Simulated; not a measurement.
# A CdBr2/CdCl2 heterostructure: alignment and tunnelling, part 4 of 4

Wanted: offsets, T(E) and decay with thickness for CdBr2/CdCl2. The lead is CdBr2 1T layers and the layer set into it CdCl2 1T layers, on a common net of side 3.86 Å (-3.5 % and +0.0 % against typed lattice constants near PBE's). Layer spacings come from each crystal relaxed along the normal on that net, and the joins take the mean spacing. The first steps treat the bulk crystals alone.

PBE+D3(BJ) DFT, plane waves, PAW files (the session's first sound run).

So far. Step 8 (Transmission through the layer, stack CdBr2 12 / CdCl2 …): At the listed wavevectors the lead's channels close after -0.06 eV and open again at +2.90 eV (grid energies). At +3.10 eV, 0.2 eV over the upper of these grid energies, the mean transmission is 0.68, and at -0.26 eV it is 0. In the worse lead the potential repeats within 7.2 meV, which the program lets pass. Step 10 (Aligning the bands): The valence offset is -1.00 eV.

The structure was built from a prototype and need not be the compound's stable phase.

**12. Relaxing the interfaces**

This step: PBE+D3(BJ) DFT, plane waves, PAW files.

The stack is relaxed at a fixed cell, since the spacings at the joins were only estimated. The total length stays as laid. The atoms in the middle of the lead are held.

Input file input.yaml:

```yaml
crystal:
  lattice:
    - [3.86, 0.0, 0.0]
    - [-1.93, 3.3428580586, 0.0]
    - [0.0, 0.0, 43.4012782526]
  atoms:
    - { symbol: Br, position: [0.3333333333, 0.6666666667, 0.0] }
    - { symbol: Cd, position: [0.0, 0.0, 0.0379015937] }
    - { symbol: Br, position: [0.6666666667, 0.3333333333, 0.0758031875] }
    - { symbol: Br, position: [0.3333333333, 0.6666666667, 0.1490943368] }
    - { symbol: Cd, position: [0.0, 0.0, 0.1869959305] }
    - { symbol: Br, position: [0.6666666667, 0.3333333333, 0.2248975242] }
    - { symbol: Br, position: [0.3333333333, 0.6666666667, 0.2981886735] }
    - { symbol: Cd, position: [0.0, 0.0, 0.3360902673] }
    - { symbol: Br, position: [0.6666666667, 0.3333333333, 0.373991861] }
    - { symbol: Br, position: [0.3333333333, 0.6666666667, 0.4472830103] }
    - { symbol: Cd, position: [0.0, 0.0, 0.485184604] }
    - { symbol: Br, position: [0.6666666667, 0.3333333333, 0.5230861978] }
    - { symbol: Cl, position: [0.3333333333, 0.6666666667, 0.593817242] }
    - { symbol: Cd, position: [0.0, 0.0, 0.6270022146] }
    - { symbol: Cl, position: [0.6666666667, 0.3333333333, 0.6601871872] }
    - { symbol: Cl, position: [0.3333333333, 0.6666666667, 0.7283581263] }
    - { symbol: Cd, position: [0.0, 0.0, 0.7615430989] }
    - { symbol: Cl, position: [0.6666666667, 0.3333333333, 0.7947280715] }
    - { symbol: Cl, position: [0.3333333333, 0.6666666667, 0.8628990106] }
    - { symbol: Cd, position: [0.0, 0.0, 0.8960839832] }
    - { symbol: Cl, position: [0.6666666667, 0.3333333333, 0.9292689558] }
kpoints:
  mp_grid: { grid: [8, 8, 1] }
scf:
  occupations: { method: fixed }
  max_iter: 120
hamiltonian:
  xc: pbe
  dispersion: d3bj
relax:
  f_tol: 0.03
  max_steps: 40
  constraints: [{ sites: [3, 4, 5, 6, 7, 8] }]
output:
  forces: true
```

Launch:

```bash
> dft run input.yaml --threads 4 --pin off --max-ram 10240MiB --backend cpu --events-out ev --progress --plain --runs-dir out
```

Numbers of over 12 decimals in the logs are rounded to 6 here.

The program printed:

```text
[...]
Crystal: 21 atoms, lattice volume = 560.025 Å³
Basis set: ecut = 420 eV, 11005 PW (Γ), exchange–correlation on 54×54×600 points (8 copies of the dense FFT grid, shifted against one another)
Bands: 143, of which v1, the nominal top of the filled ones, is band 119 counted from 1 (118 counted from 0)
Symmetry: 12 space group operations
[...]
k-points: 10 of 64
[...]
SCF iter   1: F=—  HF=-86549.143722 eV  |F-HF|=—  |Δ(HF+E_count)|=         —  Δρ=5.33e-4  dr2=4.98e-3  ethr=1.77e-3  ⟨swp⟩=5.4  Hψ=4544  notcnv=0  defer=198
[...]
SCF iter   6: F=-86549.146025 eV  HF=-86549.146025 eV  |F-HF|=3.61e-8  |Δ(HF+E_count)|=   2.16e-7  Δρ=5.43e-6  dr2=2.19e-7  ethr=1.63e-9  ⟨swp⟩=2.2  Hψ=4279  notcnv=0
SCF 1 converged in 6 iterations: F = -86549.146025 eV  dr2 = 2.19e-7
[...]
relax step   1: F+E_penalty+E_count = -86549.14602476 eV  Δ(F+E_penalty+E_count) = +0.000e0 eV  max|allowed force component| = 1.681e-3 eV/Å  Δτ_max = 0.0000 Å  (6 SCF iters, dr2 threshold 2.25e-5 eV, accepted)
[...]
SCF iter   2: F=-86549.146025 eV  HF=-86549.146025 eV  |F-HF|=3.97e-8  |Δ(HF+E_count)|=   2.22e-5  Δρ=2.23e-6  dr2=4.27e-8  ethr=4.20e-11  ⟨swp⟩=2.7  Hψ=5287  notcnv=0
SCF 2 converged in 2 iterations: F = -86549.146025 eV  dr2 = 4.27e-8
relax step   2: F+E_penalty+E_count = -86549.14602485 eV  Δ(F+E_penalty+E_count) = -9.304e-8 eV  max|allowed force component| = 1.671e-3 eV/Å  Δτ_max = 0.0000 Å  (2 SCF iters, accepted)
SCF converged after 2 iterations
Free energy (F): -86549.146025 eV
[...]
Internal energy: -86549.146025 eV  (E = F + TS)
E sigma→0 (E₀):  -86549.146025 eV
Fermi energy:    4.751088 eV
[...]
--- Forces (eV/Å), atoms counted from 1 ---
  atom   1  Br     0.00000000    -0.00000000     0.00167087
  atom   2  Cd    -0.00000000     0.00000000    -0.00159166
  atom   3  Br     0.00000000     0.00000000     0.00060768
  atom   4  Br     0.00000000    -0.00000000    -0.00023484
  atom   5  Cd     0.00000000     0.00000000     0.00003987
  atom   6  Br    -0.00000000     0.00000000     0.00033825
  atom   7  Br    -0.00000000     0.00000000    -0.00033825
  atom   8  Cd    -0.00000000    -0.00000000    -0.00003987
  atom   9  Br    -0.00000000     0.00000000     0.00023484
  atom  10  Br     0.00000000    -0.00000000    -0.00060768
  atom  11  Cd     0.00000000    -0.00000000     0.00159166
  atom  12  Br    -0.00000000     0.00000000    -0.00167087
  atom  13  Cl     0.00000000    -0.00000000     0.00154835
  atom  14  Cd    -0.00000000    -0.00000000     0.00060541
  atom  15  Cl     0.00000000     0.00000000     0.00066043
  atom  16  Cl     0.00000000     0.00000000    -0.00110909
  atom  17  Cd     0.00000000    -0.00000000     0.00000000
  atom  18  Cl     0.00000000     0.00000000     0.00110909
  atom  19  Cl    -0.00000000    -0.00000000    -0.00066043
  atom  20  Cd     0.00000000     0.00000000    -0.00060541
  atom  21  Cl    -0.00000000     0.00000000    -0.00154835
  max |Σ_I F_I| component: 6.51e-19 eV/Å
--- Relaxed structure (2 steps of the walk, 2 accepted, 0 SCFs on fresh bases) ---
  F+E_penalty+E_count = -86549.14602485 eV   max|allowed force component| = 1.671e-3 eV/Å
  atoms:
    - { symbol: Br, position: [0.333333, 0.666667, -9.523798416566365e-12] }
    - { symbol: Cd, position: [0.0, 0.0, 0.037902] }
    - { symbol: Br, position: [0.666667, 0.333333, 0.075803] }
    - { symbol: Br, position: [0.333333, 0.666667, 0.149094] }
    - { symbol: Cd, position: [0.0, 0.0, 0.186996] }
    - { symbol: Br, position: [0.666667, 0.333333, 0.224898] }
    - { symbol: Br, position: [0.333333, 0.666667, 0.298189] }
    - { symbol: Cd, position: [0.0, 0.0, 0.336090] }
    - { symbol: Br, position: [0.666667, 0.333333, 0.373992] }
    - { symbol: Br, position: [0.333333, 0.666667, 0.447283] }
    - { symbol: Cd, position: [0.0, 0.0, 0.485185] }
    - { symbol: Br, position: [0.666667, 0.333333, 0.523086] }
    - { symbol: Cl, position: [0.333333, 0.666667, 0.593817] }
    - { symbol: Cd, position: [0.0, 0.0, 0.627002] }
    - { symbol: Cl, position: [0.666667, 0.333333, 0.660187] }
    - { symbol: Cl, position: [0.333333, 0.666667, 0.728358] }
    - { symbol: Cd, position: [0.0, 0.0, 0.761543] }
    - { symbol: Cl, position: [0.666667, 0.333333, 0.794728] }
    - { symbol: Cl, position: [0.333333, 0.666667, 0.862899] }
    - { symbol: Cd, position: [0.0, 0.0, 0.896084] }
    - { symbol: Cl, position: [0.666667, 0.333333, 0.929269] }
```

The job ended after 8.4 s (4 threads of AMD EPYC 9R14 (Zen 4), shared host; peak memory 2.1 GiB).

Hardly anything moved in the relaxation; the energy changed by under 0.2 meV an atom.

Numbers from this step:

```
free energy : -86549.1460 eV
```

The largest force component on a free atom ends at 0.0017 eV/Å.

**13. T(E) with relaxed joins, stack CdBr2 12 / CdCl2 9, barrier thickness 17.63 Å**

This step: PBE DFT, plane waves, PAW files; ballistic transmission by layer matching, the first crystal as both leads.

T(E) again on the relaxed positions.

input.yaml, as its differences from that of step 12:

```diff
@@ -34,8 +34,16 @@
   xc: pbe
-  dispersion: d3bj
-relax:
-  f_tol: 0.03
-  max_steps: 40
-  constraints: [{ sites: [3, 4, 5, 6, 7, 8] }]
 output:
-  forces: true
+  eigenvalues: true
+  dos: null
+  transmission:
+    leads: [[4, 7]]
+    kpoints: [[0.0, 0.0]]
+    e_range: [-1.5, 4.8]
+    de: 0.08
+  write_potential: true
+  write_density: true
+  volumetric_format: npy
+checkpoint:
+  write: relaxed.run
+  compress: false
+  write_wavefunctions: false
```

The program printed:

```text
[...]
Crystal: 21 atoms, lattice volume = 560.025 Å³
Basis set: ecut = 420 eV, 11005 PW (Γ)
Bands: 143, of which v1, the nominal top of the filled ones, is band 119 counted from 1 (118 counted from 0)
Symmetry: 12 space group operations
[...]
k-points: 10 of 64
[...]
SCF iter   1: F=—  HF=-86543.549440 eV  |F-HF|=—  |Δ(HF+E_count)|=         —  Δρ=5.42e-4  dr2=5.02e-3  ethr=1.77e-3  ⟨swp⟩=5.4  Hψ=4734  notcnv=0  defer=199
[...]
SCF iter   7: F=-86543.554724 eV  HF=-86543.554724 eV  |F-HF|=5.12e-9  |Δ(HF+E_count)|=   5.27e-8  Δρ=1.76e-6  dr2=3.06e-8  ethr=4.20e-11  ⟨swp⟩=18.2  Hψ=7490  notcnv=0
SCF 1 converged in 7 iterations: F = -86543.554724 eV  dr2 = 3.06e-8
[...]
transmission: 12 of 74 steps passed
transmission: 15 of 74 steps passed
[...]
transmission: 74 of 74 steps passed
SCF converged after 7 iterations
Free energy (F): -86543.554724 eV
[...]
Internal energy: -86543.554724 eV  (E = F + TS)
E sigma→0 (E₀):  -86543.554724 eV
Fermi energy:    4.751139 eV
[...]
--- Band table (eV; the first three rows and the last of 10) ---
  k-point 0: bands = [... 115 lower, 4.7243, 4.7243, 4.7511, 4.7511, 7.3792, 7.6417, 7.7198, 8.1217, ... 20 higher]
  k-point 1: bands = [... 115 lower, 4.5940, 4.6385, 4.6857, 4.7194, 7.8800, 8.0807, 8.2559, 8.4054, ... 20 higher]
  k-point 2: bands = [... 115 lower, 4.4800, 4.5395, 4.6035, 4.6497, 8.5147, 8.6058, 8.7215, 8.7749, ... 20 higher]
  k-point 9: bands = [... 115 lower, 4.1422, 4.1889, 4.2807, 4.3461, 8.6996, 8.7981, 8.8856, 8.9864, ... 20 higher]
--- Transmission ---
  basis      : 121 plane waves across, 74 finite elements along
  points     : 1, as listed
[...]
channels       : 0.000000e0 a spin
[...]
slowest decay  : 0.2328 /Å at (0.0000, 0.0000)
  junction   : crystal 0 to crystal 0, 11.35 to 48.28 Å
    transmission   : 0.000000e0 a spin
[...]
```

Run time: 14 s. Hardware: 4 threads; peak memory 1.9 GiB; 48 s of CPU time.

Numbers from this step:

```yaml
free_energy: -86543.5547 eV
```

One spin. Transmission, mean over the listed wavevectors against energy, zero at the highest filled level on the SCF mesh:

| energy (eV) | transmission, mean over the listed wavevectors |
| --- | --- |
| -1.5000 | 0.658 |
| -1.3400 | 0.990 |
| -1.2600 | 0.638 |
| -1.0200 | 0.0573 |
| -0.7800 | 0.00797 |
| -0.4600 | 7.2e-9 |
| -0.2200 | 0 |
| 0.0200 | 0 |
| 0.2600 | 0 |
| 0.5000 | 0 |
| 0.7400 | 0 |
| 0.9800 | 0 |
| 1.2200 | 0 |
| 1.4600 | 0 |
| 1.7800 | 0 |
| 2.0200 | 0 |
| 2.2600 | 0 |
| 2.5000 | 0 |
| 2.7400 | 0 |
| 2.9800 | 0.630 |
| 3.2200 | 0.849 |
| 3.3000 | 0.989 |
| 3.4600 | 0.562 |
| 3.7800 | 0.0371 |
| 4.0200 | 0.00469 |
| 4.2600 | 0 |
| 4.5000 | 0 |

At the listed wavevectors the lead's channels close after -0.06 eV and open again at +2.90 eV (grid energies). At +3.10 eV, 0.2 eV over the upper of these grid energies, the mean transmission is 0.68, and at -0.26 eV it is 0. In the worse lead the potential repeats within 7.2 meV, which the program lets pass.

**14. Band offsets on the relaxed joins**

This step: Band offsets by the line-up of averaged potentials, PBE DFT, plane waves, PAW files.

The spacings at the joins set the interface dipole, so the alignment is repeated on the relaxed stack.

Input file align.yaml:

```yaml
offset:
  left: { bulk: { run: CdBr2.run }, window: [6.973, 15.564], period: 6.4709 }
  right:
    bulk: { run: CdCl2.run }
    window: [30.189, 36.065]
    period: 5.8392
  interface: { run: relaxed.run, axis: 3 }
```

Launch:

```bash
> dft align-bands align.yaml -- --threads 4 --pin off
```

The program printed:

```text
valence offset -1.002 eV, conduction offset -0.281 eV (right less left)
[...]
line-up +0.8794 eV
```

Run time: 0.22 s. Hardware: 4 threads.

The valence offset is -1.00 eV. Inside the windows the averaged potential varies by 1.0e-4 eV at most, within the program's limit of 0.03 eV. By hand: the valence edge lies +1.082 eV from the mean potential in the first crystal and -0.799 eV in the second, and the means differ by +0.879 eV across the join, so the offset is (-0.799) − (+1.082) + (+0.879) = -1.002 eV.

**15. A repeat with changed settings**

This step: PBE DFT, plane waves, PAW files; ballistic transmission by layer matching, the first crystal as both leads; changed: output.transmission.e_range = [1, -1].

System of this step: CdBr2 (12) / CdCl2 (3). The cell holds 15 atoms: 8 Br, 5 Cd and 2 Cl. Its edges and angles: a = 3.860 Å, b = 3.860 Å, c = 31.723 Å, α = 90.0°, β = 90.0°, γ = 120.0°. Regions: 0: CdBr2, 12 atoms (8 Br and 4 Cd); 1: CdCl2, 3 atoms (2 Cl and 1 Cd). The structure's axis is c.

This run repeats an earlier one, its twin (the barrier run, CdBr2 12 / CdCl2 3), with one setting changed (output.transmission.e_range; files written aside). The setting was drawn as a possible misstep, on purpose. Where the input is shown as a difference, that is against the step before, not the twin.

Input file input.yaml:

```yaml
crystal:
  lattice:
    - [3.86, 0.0, 0.0]
    - [-1.93, 3.3428580586, 0.0]
    - [0.0, 0.0, 31.7227855402]
  atoms:
    - { symbol: Br, position: [0.3333333333, 0.6666666667, 0.0] }
    - { symbol: Cd, position: [0.0, 0.0, 0.0518547658] }
    - { symbol: Br, position: [0.6666666667, 0.3333333333, 0.1037095317] }
    - { symbol: Br, position: [0.3333333333, 0.6666666667, 0.2039822382] }
    - { symbol: Cd, position: [0.0, 0.0, 0.255837004] }
    - { symbol: Br, position: [0.6666666667, 0.3333333333, 0.3076917699] }
    - { symbol: Br, position: [0.3333333333, 0.6666666667, 0.4079644764] }
    - { symbol: Cd, position: [0.0, 0.0, 0.4598192422] }
    - { symbol: Br, position: [0.6666666667, 0.3333333333, 0.5116740081] }
    - { symbol: Br, position: [0.3333333333, 0.6666666667, 0.6119467146] }
    - { symbol: Cd, position: [0.0, 0.0, 0.6638014804] }
    - { symbol: Br, position: [0.6666666667, 0.3333333333, 0.7156562462] }
    - { symbol: Cl, position: [0.3333333333, 0.6666666667, 0.8124263652] }
    - { symbol: Cd, position: [0.0, 0.0, 0.8578281231] }
    - { symbol: Cl, position: [0.6666666667, 0.3333333333, 0.903229881] }
kpoints:
  mp_grid: { grid: [8, 8, 1] }
scf:
  occupations: { method: fixed }
  max_iter: 120
hamiltonian:
  xc: pbe
output:
  eigenvalues: true
  transmission:
    leads: [[4, 7]]
    kpoints: [[0.0, 0.0]]
    e_range: [1, -1]
    de: 0.08
  write_potential: true
  write_density: true
  volumetric_format: npy
```

Launch:

```bash
> dft run input.yaml --threads 4 --pin off --max-ram 10240MiB --backend cpu --events-out ev --progress --plain --runs-dir out
```

The program printed:

```text
Error: invalid value for `output.transmission.e_range`: [1, -1] eV must be finite with min < max
```

Wall time 0.06 s (4 threads); peak memory 0.1 GiB.

The input was rejected at the start.

The program's message: “Error: invalid value for `output.transmission.e_range`: [1, -1] eV must be finite with min < max”

The change that led to it: output.transmission.e_range = [1, -1].

**16. Outcome**

```json
{
 "valence-band offset (barrier less lead)": "-1.00 eV",
 "conduction-band offset (barrier less lead)": "-0.281 eV",
 "valence-band offset, relaxed joins": "-1.00 eV",
 "conduction-band offset, relaxed joins": "-0.281 eV"
}
```

What this shows: On joins as laid the valence offset is -1.00 eV and the conduction offset -0.28 eV. The gaps are staggered (type II): the layer blocks holes and collects electrons. Relaxing the joins leaves the cell's gap unchanged within 5 meV. The offsets join the lowest edges, whatever their valley, so carriers of one wavevector can meet a higher barrier. On relaxed joins the offsets are -1.00 and -0.28 eV, of the same type. A semilocal functional narrows gaps, and that error enters the offsets. The transmission is the mean over the listed wavevectors alone, without spin-orbit coupling.

[Logs are printed without paths, hosts, clocks, repeated set-up lines and the standing remarks that a program may print on its own settings, such as how far it seeks lower states.]

[Hosts, paths, dates, database ids (printed as entryN), source tags and the programs' standing remarks are cut or masked in the printed files.]
